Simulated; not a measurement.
# MoSi2N4/MoSi2N4 (MoSi2N4 type multilayer): the gap up the ladder of methods

Which level of theory is worth its cost for the gap of MoSi2N4/MoSi2N4 (MoSi2N4 type multilayer)?

Program: an electronic-structure code. Level of theory: density functionals, hybrids and G0W0, plane waves, PAW. Results are calculated unless marked as measured.

### 1. The structure

The cell holds 14 atoms: 2 Mo, 8 N and 4 Si. Cell: a = 2.879 Å, b = 2.879 Å, c = 56.400 Å, α = 90.0°, β = 90.0°, γ = 120.0°. Regions: layer 1 (MoSi2N4), 7 atoms (1 Mo, 4 N and 2 Si); layer 2 (MoSi2N4), 7 atoms (1 Mo, 4 N and 2 Si). Vacuum lies along c.

Structure file:

```cif
data_structure
_symmetry_space_group_name_H-M 'P 1'
_symmetry_Int_Tables_number 1
_cell_length_a 2.8792
_cell_length_b 2.8792
_cell_length_c 56.4000
_cell_angle_alpha 90.000
_cell_angle_beta 90.000
_cell_angle_gamma 120.000
_cell_volume 404.89
loop_
_atom_site_label
_atom_site_type_symbol
_atom_site_fract_x
_atom_site_fract_y
_atom_site_fract_z
_atom_site_occupancy
Mo1 Mo 0.00000 0.00000 0.41474 1
N2 N 0.33333 0.66667 0.43659 1
N3 N 0.33333 0.66667 0.39287 1
Si4 Si 0.33333 0.66667 0.46733 1
Si5 Si 0.33333 0.66667 0.36210 1
N6 N 0.66667 0.33333 0.47621 1
N7 N 0.66667 0.33333 0.35304 1
Mo8 Mo 0.00000 0.00000 0.58526 1
N9 N 0.66667 0.33333 0.60713 1
N10 N 0.66667 0.33333 0.56341 1
Si11 Si 0.66667 0.33333 0.63790 1
Si12 Si 0.66667 0.33333 0.53267 1
N13 N 0.33333 0.66667 0.64696 1
N14 N 0.33333 0.66667 0.52379 1
```

The structure was relaxed with PBEsol-D3(BJ). At the settings of the band run the largest force is still 0.09 eV/Å. The runs that relaxed it are not among those shown. The default PAW set here is soft_2. Its files were made with PBE. The Coulomb interaction is cut off across the vacuum.

### 2. PBEsol on the 9×9×1 mesh

The cheap functional maps the bands first; the places of the edges decide which points the dearer methods must see.

This step: DFT, PBEsol, plane waves, PAW.

File input.yaml:

```yaml
crystal:
  lattice:
    - [2.8791578007, 0.0, 0.0]
    - [-1.4395789003, 2.4934237969, 0.0]
    - [0.0, 0.0, 56.4]
  atoms:
    - { symbol: Mo, position: [0.0, 0.0, 0.41474025] }
    - { symbol: "N", position: [0.3333333333, 0.6666666667, 0.4365931305] }
    - { symbol: "N", position: [0.3333333333, 0.6666666667, 0.3928692636] }
    - { symbol: Si, position: [0.3333333333, 0.6666666667, 0.4673304394] }
    - { symbol: Si, position: [0.3333333333, 0.6666666667, 0.3621036953] }
    - { symbol: "N", position: [0.6666666667, 0.3333333333, 0.4762082946] }
    - { symbol: "N", position: [0.6666666667, 0.3333333333, 0.3530384025] }
    - { symbol: Mo, position: [0.0, 0.0, 0.58525975] }
    - { symbol: "N", position: [0.6666666667, 0.3333333333, 0.6071307364] }
    - { symbol: "N", position: [0.6666666667, 0.3333333333, 0.5634068695] }
    - { symbol: Si, position: [0.6666666667, 0.3333333333, 0.6378963047] }
    - { symbol: Si, position: [0.6666666667, 0.3333333333, 0.5326695606] }
    - { symbol: "N", position: [0.3333333333, 0.6666666667, 0.6469615975] }
    - { symbol: "N", position: [0.3333333333, 0.6666666667, 0.5237917054] }
  periodic: [true, true, false]
kpoints:
  mp_grid: { grid: [9, 9, 1] }
  band_path:
    path:
      - [0, 0, 0]
      - [0.5, 0, 0]
      - [0.3333333333333, 0.3333333333333, 0]
      - [0, 0, 0]
    npoints: 10
hamiltonian:
  xc: pbesol
scf:
  occupations: { method: fermi_dirac, width: 0.02 }
  n_extra_bands: 8
output:
  eigenvalues: true
  forces: true
  stress: true
  write_density: true
  write_potential: true
  elf: true
  volumetric_format: npy
```

Run with:

```
$ dft run input.yaml --threads 4 --pin off --max-ram 17510MiB --backend cpu --events-out ev --progress --plain --runs-dir out
```

Numbers of over 12 decimals in the logs are rounded to 6 here.

Output:

```text
scf.n_extra_bands = 8 over 42 filled bands (N_el = 84.0): the run solves 50 bands
Engine: dft, aarch64-unknown-linux-gnu
Pseudopotentials: kind: paw
Pseudopotential: Mo, paw, valence charge 14, recommended cutoff 420 eV (normal), Mo.paw
Pseudopotential: N, paw, valence charge 5, recommended cutoff 420 eV (normal), N.paw
Pseudopotential: Si, paw, valence charge 4, recommended cutoff 420 eV (normal), Si.paw
Functional definition: PBEsol
  exchange = pbesol_x
  correlation = pbesol_c
Crystal: 14 atoms, lattice volume = 404.893 Å³
Basis set: ecut = 420 eV, 7917 PW (Γ), exchange–correlation on 40×40×768 points (8 copies of the dense FFT grid, shifted against one another)
Bands: 50, of which v1, the nominal top of the filled ones, is band 42 counted from 1 (41 counted from 0)
Symmetry: 12 space group operations
Space group: P-3m1 (ITA 164), of the structure as read, at distance tolerance 7.4e-5 Å
k-points: 12 of 81
Non-local potential: Mo, projectors of the file, l = 0: 3, l = 1: 2, l = 2: 2, l = 3: 1
Non-local potential: N, projectors of the file, l = 0: 2, l = 1: 2, l = 2: 1
Non-local potential: Si, projectors of the file, l = 0: 2, l = 1: 2, l = 2: 2
PAW form: soft (Blöchl's): semilocal exchange-correlation on the pseudo side does not see the compensation charge
PAW frozen core: Mo, regenerated for the run's functional, and the local potential with it (the file was generated under x = pbe(κ = 0.804, μ = 0.219515), c = pbe(β = 0.066725))
PAW frozen core: N, regenerated for the run's functional, and the local potential with it (the file was generated under x = pbe(κ = 0.804, μ = 0.219515), c = pbe(β = 0.066725))
PAW frozen core: Si, regenerated for the run's functional, and the local potential with it (the file was generated under x = pbe(κ = 0.804, μ = 0.219515), c = pbe(β = 0.066725))
PAW one-centre angular grid: Mo, 590 points (default); XC on 64 Gauss nodes
PAW one-centre angular grid: N, 110 points (default); XC on 64 Gauss nodes
PAW one-centre angular grid: Si, 110 points (default); XC on 64 Gauss nodes
Initial density: superposition of atomic densities (neutral atoms: chi_scale 0, normalization atom), corrected by the library's trained network
Initial wavefunctions: pseudopotential atomic-orbital guess
Functional: x = pbesol(κ = 0.804, μ = 0.123457), c = pbesol(β = 0.046)
SCF iter   1: F=—  HF=-15323.817271 eV  |F-HF|=—  |Δ(HF+E_count)|=         —  Δρ=7.92e-3  dr2=2.48e-1  ethr=1.77e-3  ⟨swp⟩=15.8  Hψ=4796  notcnv=0
preconditioner: auto → Resta (q_TF=auto, 2.099 Å⁻¹)  ε∞=2.9  [insulator: Δε(μ)=1.695 eV  Ē_g=10.966 eV  σ=0.020 eV  W_gap=1.00  n_scr=36 (ndim 8)  ℏωp=15.2 eV  f_vac=0.650  D(μ)=0.00/eV (n_scr^D=0)  ε∞_Penn≈2.9  vacuum switching on, ρ_ref=8.7e-3 e/Å³]
SCF iter   2: F=—  HF=-15323.771822 eV  |F-HF|=—  |Δ(HF+E_count)|=   4.54e-2  Δρ=3.13e-3  dr2=7.29e-2  ethr=2.96e-4  ⟨swp⟩=3.4  Hψ=1484  notcnv=0  defer=30
SCF iter   3: F=—  HF=-15323.766466 eV  |F-HF|=—  |Δ(HF+E_count)|=   5.36e-3  Δρ=1.70e-3  dr2=1.60e-2  ethr=8.68e-5  ⟨swp⟩=3.3  Hψ=1155  notcnv=0  defer=30
SCF iter   4: F=—  HF=-15323.766362 eV  |F-HF|=—  |Δ(HF+E_count)|=   1.04e-4  Δρ=9.53e-4  dr2=2.99e-3  ethr=1.90e-5  ⟨swp⟩=3.0  Hψ=1175  notcnv=0  defer=30
SCF iter   5: F=—  HF=-15323.766932 eV  |F-HF|=—  |Δ(HF+E_count)|=   5.70e-4  Δρ=3.92e-4  dr2=1.41e-3  ethr=3.55e-6  ⟨swp⟩=3.4  Hψ=1345  notcnv=0  defer=30
SCF iter   6: F=—  HF=-15323.766836 eV  |F-HF|=—  |Δ(HF+E_count)|=   9.62e-5  Δρ=8.27e-5  dr2=5.10e-5  ethr=1.68e-6  ⟨swp⟩=2.8  Hψ=986  notcnv=0  defer=30
SCF iter   7: F=—  HF=-15323.767266 eV  |F-HF|=—  |Δ(HF+E_count)|=   4.30e-4  Δρ=4.00e-5  dr2=9.89e-6  ethr=6.07e-8  ⟨swp⟩=3.6  Hψ=1520  notcnv=0  defer=30
SCF iter   8: F=—  HF=-15323.767269 eV  |F-HF|=—  |Δ(HF+E_count)|=   3.27e-6  Δρ=1.17e-5  dr2=8.59e-7  ethr=1.18e-8  ⟨swp⟩=3.4  Hψ=1247  notcnv=0  defer=30
SCF iter   9: F=-15323.767270 eV  HF=-15323.767270 eV  |F-HF|=1.41e-8  |Δ(HF+E_count)|=   2.92e-7  Δρ=4.59e-6  dr2=9.52e-8  ethr=1.19e-10  ⟨swp⟩=27.0  Hψ=8758  notcnv=0
SCF 1 converged in 9 iterations: F = -15323.767270 eV  dr2 = 9.52e-8
[...]
NSCF: frozen V_eff on 31 k-points
WARN: The output density's exchange-correlation potential varies sharply where the density is thin. Do not read a vacuum level from v_tot or v_xc, or from such a field of the output density. On a cell that repeats whose density bears no net charge and no dipole along the vacuum's axis use v_es (v_loc + v_h of the components); under efield.dipole_correction with no amplitude use v_es + v_field, which holds any externa [...]
SCF converged after 9 iterations
Free energy (F): -15323.767270 eV
Harris-Foulkes:  -15323.767270 eV  (|F-HF|=1.41e-8)
Internal energy: -15323.767270 eV  (E = F + TS)
E sigma→0 (E₀):  -15323.767270 eV
Fermi energy:    -4.496741 eV
--- Per-component energies (eV) ---
  E_band       = -1638.685108
  E_kinetic    = 2133.405577
  E_local      = -714309.242209  (includes V_loc(G=0)·N_el)
  E_nonlocal   = 749.653884
  E_hartree    = 355756.004516
  E_xc         = -1072.610439
  E_vxc        = -1269.489312  (∫ρ·V_xc dr)
  E_paw        = -9265.060450  (= ΣΔE_a)
  E_vpaw       = -455.174313  (= ΣTr[D̂ρ^β])
  E_aug_tail   = 0.000948  (compensation charges beyond the density's cutoff)
  E_ewald      = 350683.311273
  E_core_change = 0.769632  (= ΣΔE_core)
  E_smearing   = -0.000000  (= −TS)
  E_closure    = 0.000000  (closes the sum)
  Σ components = -15323.767270   (vs F -15323.767270, Δ=0.00e0)
--- Forces (eV/Å), atoms counted from 1 ---
  atom   1  Mo    -0.00000000     0.00000000    -0.03269285
  atom   2  N     -0.00000000     0.00000000     0.00682596
  atom   3  N     -0.00000000     0.00000000    -0.02259111
  atom   4  Si    -0.00000000     0.00000000     0.00217526
  atom   5  Si    -0.00000000     0.00000000    -0.08967471
  atom   6  N      0.00000000    -0.00000000     0.00455003
  atom   7  N      0.00000000    -0.00000000    -0.03809264
  atom   8  Mo     0.00000000     0.00000000     0.03269285
  atom   9  N      0.00000000    -0.00000000     0.02259111
  atom  10  N      0.00000000    -0.00000000    -0.00682596
  atom  11  Si     0.00000000    -0.00000000     0.08967471
  atom  12  Si     0.00000000     0.00000000    -0.00217526
  atom  13  N     -0.00000000     0.00000000     0.03809264
  atom  14  N     -0.00000000     0.00000000    -0.00455003
  max |Σ_I F_I| component: 1.39e-16 eV/Å
--- 2D stress c σ (N/m, compression-positive) ---
        7.359183       0.000000       0.000000
        0.000000       7.359183       0.000000
        0.000000       0.000000       0.000000
  P = ½ c Tr σ = 7.3592 N/m
--- Band table (eV; the first three rows and the last of 12) ---
  k-point 0: bands = [... 38 lower, -8.0141, -7.3605, -5.4442, -5.3216, -2.5566, -2.5566, -2.5554, -2.5554, ... 4 higher]
  k-point 1: bands = [... 38 lower, -7.6954, -7.3295, -5.6950, -5.6426, -2.7532, -2.6723, -2.6008, -2.6004, ... 4 higher]
  k-point 2: bands = [... 38 lower, -7.8515, -7.4511, -6.4368, -6.4157, -2.6827, -2.6597, -2.6577, -2.5775, ... 4 higher]
  k-point 11: bands = [... 38 lower, -7.7403, -7.7403, -5.7871, -5.7871, -3.6442, -3.6442, -1.2087, -1.2087, ... 4 higher]
```

The job ended after 15 s (4 threads of Arm Neoverse V1, shared host; peak memory 0.99 GiB; 59 s of CPU time).

In the SCF lines HF is the Harris–Foulkes energy and dr2 the Hartree energy of the density residual, in eV; the loop may stop once dr2 is under the threshold and the program's other checks hold. Hψ counts applications of the Hamiltonian.

This step gave:

```
filled bands                    : 42
gap                             : 1.677 eV
valence top at                  : Γ
conduction bottom at            : K
least direct gap                : 2.143 eV
cell height                     : 56.40 Å
thickness between outer atoms   : 16.58 Å
ionisation potential (top face) : 5.321 eV
electron affinity (top face)    : 3.644 eV
```

The gap is indirect, with the least direct gap 0.47 eV higher.

### 3. PBEsol+SOC on the 9×9×1 mesh

Spin-orbit coupling can split or shift the edges; a non-collinear run measures by how much.

This step: DFT, PBEsol with spin-orbit coupling, plane waves, PAW.

input.yaml, as its differences from that of step 2:

```diff
@@ -24,8 +24,4 @@
   band_path:
-    path:
-      - [0, 0, 0]
-      - [0.5, 0, 0]
-      - [0.3333333333333, 0.3333333333333, 0]
-      - [0, 0, 0]
-    npoints: 10
+    path: [[0.0, 0.0, 0.0], [0.5, 0.0, 0.0], [0.3333333333, 0.3333333333, 0.0]]
+    npoints: 1
 hamiltonian:
@@ -33,4 +29,7 @@
 scf:
-  occupations: { method: fermi_dirac, width: 0.02 }
-  n_extra_bands: 8
+  occupations: { method: fixed }
+  n_extra_bands: 16
+magnetization:
+  noncollinear: true
+  spin_orbit: true
 output:
```

Output:

```text
[...]
non-collinear run that drives no moment, with spin-orbit: no starting moment large enough to seed its density (crystal.atoms[].spin), no starting occupations that ask for one, no magnetisation constraint and no magnetic field, so the semilocal B_xc is pinned to zero
Crystal: 14 atoms, lattice volume = 404.893 Å³
Basis set: ecut = 420 eV, 7917 PW (Γ), exchange–correlation on 40×40×768 points (8 copies of the dense FFT grid, shifted against one another)
Bands: 100, of which v1, the nominal top of the filled ones, is band 84 counted from 1 (83 counted from 0)
Symmetry: 12 space group operations + 12 with time reversal
[...]
k-points: 12 of 81
Projection manifold: j_resolved (fully-relativistic pseudo-atomic orbitals)
[...]
atom  10  N      0.00000000    -0.00000000    -0.00693266
  atom  11  Si     0.00000000     0.00000000     0.08956070
  atom  12  Si     0.00000000    -0.00000000    -0.00185397
  atom  13  N     -0.00000000     0.00000000     0.03788071
  atom  14  N     -0.00000000     0.00000000    -0.00461231
  max |Σ_I F_I| component: 5.55e-17 eV/Å
--- 2D stress c σ (N/m, compression-positive) ---
        7.350680       0.000000       0.000000
        0.000000       7.350680       0.000000
        0.000000       0.000000       0.000000
  P = ½ c Tr σ = 7.3507 N/m
--- Band table (eV; the first three rows and the last of 12) ---
  k-point 0: bands = [... 80 lower, -5.4448, -5.4448, -5.3224, -5.3224, -2.6064, -2.6064, -2.6053, -2.6053, ... 12 higher]
  k-point 1: bands = [... 80 lower, -5.6955, -5.6955, -5.6432, -5.6432, -2.7684, -2.7684, -2.6970, -2.6970, ... 12 higher]
  k-point 2: bands = [... 80 lower, -6.4367, -6.4367, -6.4156, -6.4156, -2.7178, -2.7178, -2.6799, -2.6799, ... 12 higher]
  k-point 11: bands = [... 80 lower, -5.8517, -5.8517, -5.7230, -5.7230, -3.6474, -3.6474, -3.6447, -3.6447, ... 12 higher]
[key lines of the parts left out:]
SCF converged after 12 iterations
Magnetization: |M| = 0.0000 μB,  M = (+0.0000, +0.0000, +0.0000) μB
Free energy (F): -15326.069601 eV
Fermi energy:    -5.322427 eV
```

The job ended after 96 s (4 threads; peak memory 2.8 GiB; 6.2 min of CPU time).

Numbers from this step:

| Property | Result |
| --- | --- |
| gap | 1.675 eV |
| valence top at | Γ |
| conduction bottom at | K |
| least direct gap | 2.076 eV |
| cell height | 56.40 Å |
| thickness between outer atoms | 16.58 Å |
| ionisation potential (top face) | 5.322 eV |
| electron affinity (top face) | 3.647 eV |

The gap is that of PBEsol.

### 4. HSE06 on the 6×6×1 mesh

HSE06 mixes in a quarter of exact exchange at short range. Exchange couples all pairs of k points, which makes a full band path dear, so levels are read on the mesh and at chosen points.

This step: DFT, HSE06, plane waves, PAW.

input.yaml, as its differences from that of step 3:

```diff
@@ -22,3 +22,3 @@
 kpoints:
-  mp_grid: { grid: [9, 9, 1] }
+  mp_grid: { grid: [6, 6, 1] }
   band_path:
@@ -27,16 +27,7 @@
 hamiltonian:
-  xc: pbesol
+  xc: hse06
 scf:
   occupations: { method: fixed }
-  n_extra_bands: 16
-magnetization:
-  noncollinear: true
-  spin_orbit: true
+  n_extra_bands: 8
 output:
   eigenvalues: true
-  forces: true
-  stress: true
-  write_density: true
-  write_potential: true
-  elf: true
-  volumetric_format: npy
```

Output:

```text
[...]
davidson cushion auto → on  (no smearing: the cushion is to keep the highest requested band from converging to the state above it; pin scf.eigensolver.cushion to override)
Crystal: 14 atoms, lattice volume = 404.893 Å³
Basis set: ecut = 420 eV, 7917 PW (Γ)
Bands: 50, of which v1, the nominal top of the filled ones, is band 42 counted from 1 (41 counted from 0)
[... 1 set-up line as in the run before ...]
[...]
k-points: 7 of 36
[...]
k-point 0: bands = [... 38 lower, -8.8667, -8.2440, -5.9641, -5.8494, -2.1702, -2.1702, -2.1691, -2.1691, ... 4 higher]
  k-point 1: bands = [... 38 lower, -8.6291, -8.2848, -6.6332, -6.6122, -2.3782, -2.2813, -2.2715, -2.2704, ... 4 higher]
  k-point 2: bands = [... 38 lower, -8.7123, -8.3105, -7.3889, -7.3205, -2.1886, -2.1710, -2.1681, -2.0758, ... 4 higher]
  k-point 6: bands = [... 38 lower, -8.6540, -8.6540, -6.2400, -6.2400, -3.5971, -3.5971, -0.6729, -0.6729, ... 4 higher]
  the weakly bound empty levels are not read free of the cell's end (exact_exchange)
[key lines of the parts left out:]
Free energy (F): -15545.734539 eV
Fermi energy:    -5.849423 eV
```

Run time: 2.5 min. Hardware: 4 threads; peak memory 6.7 GiB; 9.3 min of CPU time.

This step gave:

* gap: 2.252 eV
* valence top at: Γ
* conduction bottom at: K
* least direct gap: 2.643 eV
* ionisation potential (top face): 5.849 eV
* electron affinity (top face): 3.597 eV

The gap stands +0.57 eV against PBEsol.

### 5. G0W0@PBEsol, 6×6×1 mesh, 277 empty bands, screening to 45 eV

Now the one-shot GW correction: screening in the RPA, then the self-energy of the levels asked for.

This step: G0W0 on PBEsol, plane waves, PAW.

input.yaml, as its differences from that of step 4:

```diff
@@ -23,11 +23,12 @@
   mp_grid: { grid: [6, 6, 1] }
-  band_path:
-    path: [[0.0, 0.0, 0.0], [0.5, 0.0, 0.0], [0.3333333333, 0.3333333333, 0.0]]
-    npoints: 1
 hamiltonian:
-  xc: hse06
+  xc: pbesol
 scf:
   occupations: { method: fixed }
-  n_extra_bands: 8
-output:
-  eigenvalues: true
+  convergence: { dr2_threshold: 1.0e-10 }
+gw:
+  n_empty_bands: 277
+  ecut_chi: 45.0
+  qp_bands: [v4, c4]
+  qp_kpoints: band_edges
+  screening: { model: contour_deformation }
```

Output:

```text
[...]
Crystal: 14 atoms, lattice volume = 404.893 Å³
Basis set: ecut = 420 eV, 7917 PW (Γ)
Bands: 56, of which v1, the nominal top of the filled ones, is band 42 counted from 1 (41 counted from 0)
[... 1 set-up line as in the run before ...]
[...]
k-points: 7 of 36
[...]
0    46     -2.5572   -15.1758    -3.7080   -20.2040  0.7598    -1.1889    -1.2369  root
[...]
6    43     -3.6478   -17.1377    -3.1464   -21.5657  0.7634    -2.3287    -2.3663  root
     6    44     -3.6478   -17.1377    -3.1464   -21.5657  0.7634    -2.3287    -2.3663  root
     6    45     -1.2097   -15.9851    -4.9566   -22.2612  0.7372     0.1817     0.1098  root
     6    46     -1.2097   -15.9851    -4.9566   -22.2612  0.7372     0.1817     0.1098  root
[key lines of the parts left out:]
SCF converged after 13 iterations
Free energy (F): -15323.763556 eV
Fermi energy:    -5.324811 eV
```

Run time: 2.7 min. Hardware: 4 threads; peak memory 2.1 GiB.

This step gave:

* bands summed: 319
* plane waves in the screening matrix: 307
* G0W0 gap on the mesh: 2.472 eV
* k of the valence top: 0, 0, 0
* k of the conduction bottom: 0.3333, 0.3333, 0
* starting gap on the mesh: 1.677 eV
* least direct G0W0 gap on the computed points: 2.876 eV

The gap on the mesh goes from 1.68 eV to 2.47 eV, a correction of +0.79 eV. Between the two edge states, bare exchange in place of the xc potential would open the gap by 5.51 eV, and correlation takes back 4.72 eV.

### 6. The ladder

Times are wall times on 4 threads of Arm Neoverse V1, shared host, good to a factor of about two. G0W0 rows are gaps on the mesh, lowered by the amount that the mesh misses the start's edges, a rough step that assumes the same correction there, and left as they are where G0W0 moved an edge. Each GW time includes its own self-consistent start, and the row with a band path holds that path's cost.

| level | mesh | empty bands, cutoff | gap (eV) | least direct gap (eV) | time |
| --- | --- | --- | --- | --- | --- |
| PBEsol | 9×9×1 | - | 1.68 | 2.14 | 15 s |
| PBEsol+SOC | 9×9×1 | - | 1.68 | 2.08 | 96 s |
| HSE06 | 6×6×1 | - | 2.25 | 2.64 | 2.5 min |
| G0W0@PBEsol | 6×6×1 | 277, 45 eV | 2.47 | - | 2.7 min |

### 7. Outcome

| Quantity | Value |
| --- | --- |
| PBEsol | 1.68 eV |
| PBEsol+SOC | 1.68 eV |
| HSE06 | 2.25 eV |
| G0W0@PBEsol | 2.47 eV (319 bands) |
| how G0W0 is read | gap on the mesh, lowered by the amount that the mesh misses the start's edges, a rough step that assumes the same correction there |
| known limits | not at the basis limit; coarse mesh for a sheet; no spin-orbit coupling |

What this shows: The lowest rung within 0.25 eV of G0W0@PBEsol is HSE06 (2.25 eV). Of the functionals, HSE06 lies nearest G0W0@PBEsol (−0.22 eV). Spin-orbit coupling changes the PBEsol gap by −0.002 eV; only rows marked SOC hold it. Bands and cutoff are finite, so the gap is not at the basis limit. The miss can reach some tenths of an eV and take either sign; the mesh is an error of its own. The mesh in the plane is coarse for a sheet; gap and any exciton binding can still move on denser ones.

[Paths, hosts, dates, memory and timing lines, banners, echoed tables and standing remarks are left out of the program output.]

[Logs are printed without paths, hosts, clocks, repeated set-up lines and the standing remarks that a program may print on its own settings, such as how far it seeks lower states.]

[Runs of the session that timed out or met a known fault of the program may be left out.]

[Cells called generated may have been cut or substituted from an entry of the Crystallography Open Database or the Materials Project.]

[Hosts, paths, dates, database ids (printed as entryN), source tags and the programs' standing remarks are cut or masked in the printed files.]
